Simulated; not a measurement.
# Calculated records

## Surface bands of Si(111)-(1x1)-F, top site, H below

The cell holds 12 atoms: 1 H, 10 Si and 1 F. Cell: a = 3.840 Å, b = 3.840 Å, c = 34.504 Å, α = 90.0°, β = 90.0°, γ = 120.0°. Vacuum lies along c.

```xyz
12
Lattice="3.8396 0.0000 0.0000 -1.9198 3.3252 0.0000 0.0000 0.0000 34.5038" Properties=species:S:1:pos:R:3
H     0.0000    0.0000    8.9957
Si    0.0000    0.0000   10.5000
Si    1.9198    1.1084   11.2838
Si    1.9198    1.1084   13.6350
Si    0.0000    2.2168   14.4188
Si    0.0000    2.2168   16.7867
Si    0.0000    0.0000   17.5873
Si    0.0000    0.0000   19.9534
Si    1.9198    1.1084   20.7533
Si    1.9198    1.1084   23.1218
Si    0.0000    2.2168   23.8907
F     0.0000    2.2168   25.5108
```

```
method                            : plane-wave DFT, PBE, built-in PAW
program                           : unnamed code
settings of one run               : cutoff 420 eV, 12×12×1 k-mesh, smearing width 0.05 eV, surface Si(111)-(1x1)-F, top site, H below
cost                              : 3 runs, 3.5 min in all on 2 threads of Arm Neoverse V1, shared host (the runs of this entry)
notes                             : The program’s warnings: xc potential rough in thin density. The in-plane lattice is held at a typed value, so part of the relaxation answers the strain against the functional’s own lattice constant. Image-potential states are missing at this level, since the potential falls off too fast in the vacuum.
ionisation energy, upper face     : 6.58 eV
electron affinity, upper face     : 5.79 eV
gap, the smaller of path and mesh : 0.793 eV
```

No level at the symmetry points, from 3 eV under the Fermi level to 2.4 eV over it, passes the bound for weight on the outer layers. Semilocal functionals give gaps that are too small, and confinement in a thin slab widens them.

[Logs are printed without paths, hosts, clocks, repeated set-up lines and the standing remarks that a program may print on its own settings, such as how far it seeks lower states.]

[Hosts, paths, dates, database ids (printed as entryN), source tags and the programs' standing remarks are cut or masked in the printed files.]

[Maps of the electrostatic potential energy from the program leave out the sawtooth potential of an applied field or a dipole correction, so their vacuum need not be flat; planar profiles and work functions include it.]
